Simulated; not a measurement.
# Quasiparticle gap of P (honeycomb bilayer), part 2 of 2

How far does one-shot GW move the PBE gap of P (honeycomb bilayer)?

PBE, then G0W0 on it, plane waves, PAW. Known limits of the many-body steps: finite bands, screening cutoff and k mesh; no spin-orbit coupling in G0W0.

So far. Step 2 (Relaxation): The program's warnings for this run: band table not solved further. Step 3 (The PBE band structure): Over mesh and path the gap is 1.487 eV, from k = (0.133, 0.133, 0.000) to k = (0.350, 0.000, 0.000). The least direct gap found is 1.764 eV, at k = (0.300, 0.000, 0.000). On the 6×6×1 mesh alone the same run gives 1.517 eV, so that mesh misses an edge of PBE: 1.517 − 1.487 = +0.030 eV. The program's warnings for this run: xc potential rough in thin density.

## Step 4: One-shot GW

G0W0 replaces the xc potential by a self-energy built once from the orbitals of the start. Levels are corrected in the window of bands that the input names, at points of the mesh.

This step: G0W0 on PBE, plane waves, PAW; PAW set soft_1.

input.yaml

```yaml
crystal:
  lattice:
    - [3.2508893006, 0.0, 0.0]
    - [-1.6254446503, 2.8153527192, 0.0]
    - [0.0, 0.0, 36.0]
  atoms:
    - { symbol: P, position: [0.3333333333, 0.6666666667, 0.4456512842] }
    - { symbol: P, position: [0.6666666667, 0.3333333333, 0.4110341865] }
    - { symbol: P, position: [0.6666666667, 0.3333333333, 0.5889658135] }
    - { symbol: P, position: [0.3333333333, 0.6666666667, 0.5543487158] }
  periodic: [true, true, false]
kpoints:
  mp_grid: { grid: [6, 6, 1] }
hamiltonian:
  xc: pbe
  pseudopotentials: { kind: paw, paw: { folder: soft_1 } }
scf:
  occupations: { method: fixed }
  convergence: { dr2_threshold: 1.0e-10 }
gw:
  n_empty_bands: 535
  ecut_chi: 80.0
  qp_bands: [v2, c2]
  qp_kpoints: band_edges
  screening: { model: contour_deformation }
```

Started as:

```bash
dft run input.yaml --threads 3 --pin off --max-ram 92160MiB --backend cuda --events-out ev --progress --plain --runs-dir out --devices 1 --max-vram 13GiB
```

Numbers of over 12 decimals in the logs are rounded to 6 here.

The log of the run:

```text
GPUs: using 1 of 1 available (devices: 1).
[...]
GPU FFT provider: cuFFT
GPU libraries: cuBLAS 13.8.2, cuFFT 12.4.0, cuSOLVER 12.3.4
Crystal: 4 atoms, lattice volume = 329.486 Å³
Basis set: ecut = 420 eV, 6541 PW (Γ)
Bands: 14, of which v1, the nominal top of the filled ones, is band 10 counted from 1 (9 counted from 0)
Symmetry: 12 space group operations
[...]
k-points: 7 of 36 (time reversal used)
[...]
GPU buffer pool allocated for 139968 grid points (all kernels)
[...]
SCF iter   1: F=—  HF=-3022.768084 eV  |F-HF|=—  |Δ(HF+E_count)|=         —  Δρ=1.88e-2  dr2=8.97e-1  ethr=3.10e-3  ⟨swp⟩=8.3  Hψ=785  notcnv=0  defer=12
[...]
SCF iter  12: F=-3022.551224 eV  HF=-3022.551224 eV  |F-HF|=1.27e-11  |Δ(HF+E_count)|=  4.59e-10  Δρ=1.09e-7  dr2=4.42e-11  ethr=1.00e-12  ⟨swp⟩=12.9  Hψ=842  notcnv=0
SCF 1 converged in 12 iterations: F = -3022.551224 eV  dr2 = 4.42e-11
[...]
NSCF: frozen V_eff on 7 k-points
the band table was solved once the SCF had ended and its energy, with any forces and stress, was formed, with the checks that follow a solve (965 applications of the Hamiltonian). They found nothing against the state; the energy, forces and stress were not computed again (output.eigenvalues in the input reference)
[...]
WARN: eigensolver did not converge (k=0): 2 band(s) unlocked after 6 eigensolves, warm-restarted (20 sweeps on the last) at ethr=1.01e-11 eV (storage-precision floor; scheduled 1.00e-12 eV) (lowest unlocked band 548, counted from 0; max residual 9.86e-4 eV among the unlocked bands, 9.86e-4 eV over every band; other slots of this pass that fall short are told together in one closing line; warning suppressed until the next SCF loop or pass starts)
G₀W₀ screening: q 1/7
[... further progress lines ...]
SCF converged after 12 iterations
Free energy (F): -3022.551224 eV
[...]
Internal energy: -3022.551224 eV  (E = F + TS)
E sigma→0 (E₀):  -3022.551224 eV
Fermi energy:    -5.872019 eV
[...]
--- Band table (eV; the first three rows and the last of 7) ---
  k-point 0: bands = [... 6 lower, -6.1939, -6.1836, -6.1836, -6.1604, -2.1778, -2.1778, -2.1725, -2.1477]
  k-point 1: bands = [... 6 lower, -7.0064, -6.9948, -6.8178, -5.9559, -3.2027, -3.1178, -1.2137, -1.1598]
  k-point 2: bands = [... 6 lower, -8.0279, -8.0153, -6.6850, -6.2143, -4.3546, -4.0618, -2.2800, -1.8146]
  k-point 6: bands = [... 6 lower, -8.1702, -7.9466, -7.8753, -7.6838, -4.2167, -3.9112, -1.0287, -0.9482]
--- G₀W₀: contour deformation, 6 samples at zero and on the imaginary axis and 1 off it, 36 q-points, 535 empty bands' worth ---
  eigenvalues of the whole cell's RPA ε∞ on this k-mesh (on a slab, of 1 + 4πα/V) = 1.2018, 4.1380, 4.1380; static W/v taken at q = 0 is 0.419787
  band pass: the eigensolver left bands unlocked in 1 slot; of largest residual, k=0: 1 band unlocked, the lowest band 549 (counted from 1), max residual 3.19e-4 eV over all its bands; `*` marks the rows of those k-points, and any row can be off: every row's sums read bands of every k-point
  gw.qp_kpoints: band_edges: 6 of 7 stored k-points solved, in 1 pass; an edge of the gap read off the rows below is read off those points alone
    valence top: of the k-points left out ik 5 came nearest to being solved in a further pass, in band 10 (counted from 1, as in the quasiparticle table): it holds the edge there only if its correction is more favourable than any solved in that band by at least 0.926 eV; those differ by 0.109 eV
    conduction bottom: of the k-points left out ik 5 came nearest to being solved in a further pass, in band 11 (counted from 1, as in the quasiparticle table): it holds the edge there only if its correction is more favourable than any solved in that band by at least 0.971 eV; those differ by 0.237 eV
    ik  band        ε_KS         Σx   Σc(E_QP)       V_xc       Z   E_QP_lin       E_QP  E_QP is
     0     9     -6.1836   -16.7599     1.1998   -15.1590  0.7454    -6.5874    -6.5847  root *
     0    10     -6.1604   -14.4327     1.5998   -12.1943  0.7280    -6.8098    -6.7990  root *
     0    11     -2.1778    -8.7859    -4.4346   -13.8800  0.7220    -1.5095    -1.5183  root *
     0    12     -2.1778    -8.7859    -4.4346   -13.8800  0.7220    -1.5095    -1.5183  root *
     1     9     -6.8178   -14.0921     1.8560   -11.5429  0.7151    -7.5285    -7.5110  root
     1    10     -5.9559   -14.7100     1.4729   -12.6278  0.7308    -6.5736    -6.5651  root
     1    11     -3.2027    -8.7685    -4.0145   -13.3720  0.7409    -2.6061    -2.6137  root
     1    12     -3.1178    -8.7188    -4.0699   -13.3910  0.7393    -2.5080    -2.5156  root
     2     9     -6.6850   -15.3829     1.7428   -13.0353  0.7186    -7.3028    -7.2898  root
     2    10     -6.2143   -15.6846     1.4283   -13.7236  0.7270    -6.7534    -6.7470  root
     2    11     -4.3546    -7.9999    -3.5688   -12.0289  0.7566    -3.8907    -3.8944  root
     2    12     -4.0618    -8.2313    -3.6794   -12.4100  0.7525    -3.5576    -3.5625  root
     3     9     -7.7315   -15.2090     1.9878   -12.6414  0.7060    -8.3267    -8.3114  root
     3    10     -7.4055   -15.3501     1.7893   -13.0145  0.7117    -7.9597    -7.9517  root
     3    11     -4.1824    -7.9267    -3.8134   -12.2478  0.7567    -3.6697    -3.6746  root
     3    12     -4.0689    -7.9258    -3.8720   -12.3226  0.7555    -3.5385    -3.5440  root
     4     9     -6.5156   -14.8633     1.6973   -12.5280  0.7221    -7.1667    -7.1536  root
     4    10     -5.8720   -15.4792     1.4136   -13.5041  0.7306    -6.4401    -6.4335  root
     4    11     -2.7981    -8.1498    -3.8219   -12.4472  0.7463    -2.3170    -2.3225  root
     4    12     -2.4217    -8.2804    -4.0157   -12.8277  0.7400    -1.8789    -1.8901  root
     6     9     -7.8753   -16.2722     2.2252   -13.4900  0.6941    -8.4399    -8.4324  root
     6    10     -7.6838   -16.3039     2.0786   -13.6953  0.7067    -8.2254    -8.2138  root
     6    11     -4.2167    -7.0878    -3.4701   -10.9801  0.7528    -3.7914    -3.7945  root
     6    12     -3.9112    -7.3532    -3.6000   -11.4238  0.7474    -3.4362    -3.4407  root
```

Wall time 24 s (1 × NVIDIA H100 80GB HBM3 (shared by 6 runs) with 3 threads of AMD EPYC 7R13 (Zen 3), shared host); peak memory 1.8 GiB; 26 s of CPU time.

This step gave:

* bands summed: 545
* plane waves in the screening matrix: 563
* q-points in the mesh: 36
* G0W0 gap over the corrected points: 2.539 eV
* k of the valence top: 0.1667, 0.1667, 0
* k of the conduction bottom: 0, 0.3333, 0
* starting gap on the mesh: 1.517 eV
* Z at the valence top: 0.7306
* Z at the conduction bottom: 0.7566
* least direct G0W0 gap over the corrected points: 2.853 eV

Over 6 of 7 irreducible mesh points the G0W0 gap is 2.539 eV, from k = (0.167, 0.167, 0.000) to k = (0.000, 0.333, 0.000). The PBE gap of this run on the mesh is 1.517 eV. The two states that bound the G0W0 gap lie that far apart at the start, so the correction of the gap is 2.539 − 1.517 = +1.022 eV. The program's warnings for this run: eigensolver not converged.

Labels follow the order of the start: v1 is the top filled band, c1 the lowest empty one; levels that stay degenerate share a row, the window can cut a multiplet, doubted levels are not marked in this list, bands outside the window were not corrected, and the list may be a part of the corrected levels. Levels before and after the correction, in eV, zero at the valence-band top of each column:

|  | conduction bottom | valence top |
| --- | --- | --- |
| Kohn-Sham | 1.52 | 0.00 |
| G0W0 | 2.54 | 0.00 |

|  | level | occupation | energy (eV) |
| --- | --- | --- | --- |
| Kohn-Sham | (0 0.333 0) v2 | 2 | -0.813 |
| Kohn-Sham | (0 0.333 0) v1 | 2 | -0.342 |
| Kohn-Sham | (0 0.333 0) c1 | 0 | 1.517 |
| Kohn-Sham | (0 0.333 0) c2 | 0 | 1.810 |
| Kohn-Sham | (0.167 0.167 0) v2 | 2 | -0.644 |
| Kohn-Sham | (0.167 0.167 0) v1 | 2 | 0.000 |
| Kohn-Sham | (0.167 0.167 0) c1 | 0 | 3.074 |
| Kohn-Sham | (0.167 0.167 0) c2 | 0 | 3.450 |
| G0W0 | (0 0.333 0) v2 | 2 | -0.856 |
| G0W0 | (0 0.333 0) v1 | 2 | -0.314 |
| G0W0 | (0 0.333 0) c1 | 0 | 2.539 |
| G0W0 | (0 0.333 0) c2 | 0 | 2.871 |
| G0W0 | (0.167 0.167 0) v2 | 2 | -0.720 |
| G0W0 | (0.167 0.167 0) v1 | 2 | 0.000 |
| G0W0 | (0.167 0.167 0) c1 | 0 | 4.111 |
| G0W0 | (0.167 0.167 0) c2 | 0 | 4.543 |

The parts of the quasiparticle energy for the two states that bound the G0W0 gap, in eV on the run's own scale (QP = start + Σx + Σc − Vxc, with Σc at the quasiparticle energy):

| edge | k | band | start | Σx | Σc | Vxc | Z | QP |
| --- | --- | --- | --- | --- | --- | --- | --- | --- |
| valence top | (0.167, 0.167, 0.000) | 10 | −5.872 | −15.479 | 1.414 | −13.504 | 0.731 | −6.434 |
| conduction bottom | (0.000, 0.333, 0.000) | 11 | −4.355 | −8.000 | −3.569 | −12.029 | 0.757 | −3.894 |

## Step 5: Side by side

Each gap is the least one over the points named; times are wall times on shared hosts, not benchmarks. A G0W0 time includes the run's own self-consistent start. Rows marked * are further runs, not shown as steps, whose inputs differ from the G0W0 step on the same start in the columns given; solver thresholds can differ too.

| level | mesh | files, cutoff | bands summed, screening | points | gap (eV) | valence top | conduction bottom | least direct gap (eV) | time |
| --- | --- | --- | --- | --- | --- | --- | --- | --- | --- |
| PBE | 6×6×1 | soft_1 PAW, 420 eV | - | mesh and path | 1.487 | (0.133, 0.133, 0.000) | (0.350, 0.000, 0.000) | 1.764 | 9.4 s |
| G0W0@PBE* | 6×6×1 | soft_1 PAW, 420 eV | 228, 44 eV | 6 of 7 irreducible mesh points | 2.436 | (0.167, 0.167, 0.000) | (0.000, 0.333, 0.000) | 2.751 | 13 s |
| G0W0@PBE | 6×6×1 | soft_1 PAW, 420 eV | 545, 80 eV | 6 of 7 irreducible mesh points | 2.539 | (0.167, 0.167, 0.000) | (0.000, 0.333, 0.000) | 2.853 | 24 s |

## Step 6: What came out

| Property | Result |
| --- | --- |
| PBE gap over mesh and path | 1.487 eV, from k = (0.133, 0.133, 0.000) to k = (0.350, 0.000, 0.000) |
| G0W0@PBE gap over 6 of 7 irreducible mesh points | 2.539 eV, from k = (0.167, 0.167, 0.000) to k = (0.000, 0.333, 0.000) |
| GW settings | 6×6×1 mesh, 535 empty bands, screening to 80 eV, PAW set soft_1 files |
| known limits | finite bands, screening cutoff and k mesh; no spin-orbit coupling in G0W0 |

**Reading.** Over 6 of 7 irreducible mesh points the G0W0 gap is 2.539 eV, from k = (0.167, 0.167, 0.000) to k = (0.000, 0.333, 0.000). The PBE gap of this run on the mesh is 1.517 eV. The two states that bound the G0W0 gap lie that far apart at the start, so the correction of the gap is 2.539 − 1.517 = +1.022 eV. The valence state moves by −6.434 − (−5.872) = −0.562 eV and the conduction state by −3.894 − (−4.355) = +0.461 eV, on the run's own scale; with 228 bands the edge states move by −0.257 and +0.661 eV, so the split between the edges depends on the bands and cutoff. Over mesh and path, PBE puts the valence top at k = (0.133, 0.133, 0.000) and conduction bottom at k = (0.350, 0.000, 0.000), where no G0W0 correction was computed. The G0W0 gap over the whole zone is therefore not known from this run; at its settings it can only be equal to or under the 2.539 eV found, and no correction is carried over from another point. For the start itself the gap is 1.487 eV over mesh and path and 1.517 eV on the mesh of the G0W0 run. From 228 bands and 44 eV to 545 bands and 80 eV the gap moves by 2.539 − 2.436 = +0.103 eV; bands and screening cutoff rise together, so their parts are not told apart. Two runs can't test a law of convergence, so the limit is not known. For the G0W0 step: the program's warnings for this run: eigensolver not converged. The G0W0 runs are scalar-relativistic. No pair of G0W0 runs that differ in the mesh alone is shown (6×6×1 is a supercell whose nearest images lie 20 Å apart), so the error from the mesh is not known here. G0W0 is shown with one set of atomic data (soft_1 PAW), so the error from the files is not known here.

[Paths, hosts, dates, memory and timing lines, banners, echoed tables and standing remarks are left out of the program output.]

[Logs are printed without paths, hosts, clocks, repeated set-up lines and the standing remarks that a program may print on its own settings, such as how far it seeks lower states.]

[Runs of the session that timed out or met a known fault of the program may be left out.]

[Cells called generated may have been cut or substituted from an entry of the Crystallography Open Database or the Materials Project.]

[Hosts, paths, dates, database ids (printed as entryN), source tags and the programs' standing remarks are cut or masked in the printed files.]
